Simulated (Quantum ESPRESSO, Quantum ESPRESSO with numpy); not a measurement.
# Calculated records

```json
{"subject": "Band extrema and thermoelectric coefficients of MgHgSe2 (invented, CuAu-ordered zincblende type)", "lattice_ang": [[4.3608, 0.0, 0.0], [0.0, 4.3608, 0.0], [0.0, 0.0, 6.0463]], "atoms": [["Mg", 0.0, 0.0, 0.0], ["Hg", 0.5, 0.5, 0.5], ["Se", 0.0, 0.5, 0.2347], ["Se", 0.5, 0.0, 0.7653]], "method": "DFT PBE, scalar-relativistic, plane waves, GBRV ultrasoft pseudopotentials", "program": "Quantum ESPRESSO 7.5 and Quantum ESPRESSO with numpy post-processing", "settings_of_one_run": "cutoff 45 Ry, 6×6×4 k-mesh, fixed occupations, SCF threshold 1.00e-11 Ry", "cost": "6 runs, 7.2 min in all on 4 MPI ranks of Intel Xeon Platinum 8488C (Sapphire Rapids), shared host (the runs of this entry)", "notes": "The structure was built from a prototype and need not be the compound’s stable phase. Semilocal functionals usually give gaps that are too small, and light masses that are too light along with them. Spin–orbit coupling is left out, which can shift and split bands of the heavier elements. The structure was built on a prototype and is not known to exist; its stability against other structures was not tested.", "results": {"gap": "0.529 eV, direct", "valence_band_maximum": "Γ", "conduction_band_minimum": "Γ", "electron_masses_m": "0.0635, 0.0635, 0.0935", "hole_masses_along_100_from_the_top_branch_down_m": "3.3, 0.0632", "hole_masses_along_001_from_the_top_branch_down_m": "0.92, 0.92", "seebeck_coefficient_at_300_k_p_type_1e19_cm_minus3_x_y_z": "376, 376, 367 µV/K"}}
```

[Launcher and loader lines and one remark on files are left out of these logs.]

[Logs are printed without paths, hosts, clocks, repeated set-up lines and the standing remarks that a program may print on its own settings, such as how far it seeks lower states.]

[Hosts, paths, dates, database ids (printed as entryN), source tags and the programs' standing remarks are cut or masked in the printed files.]
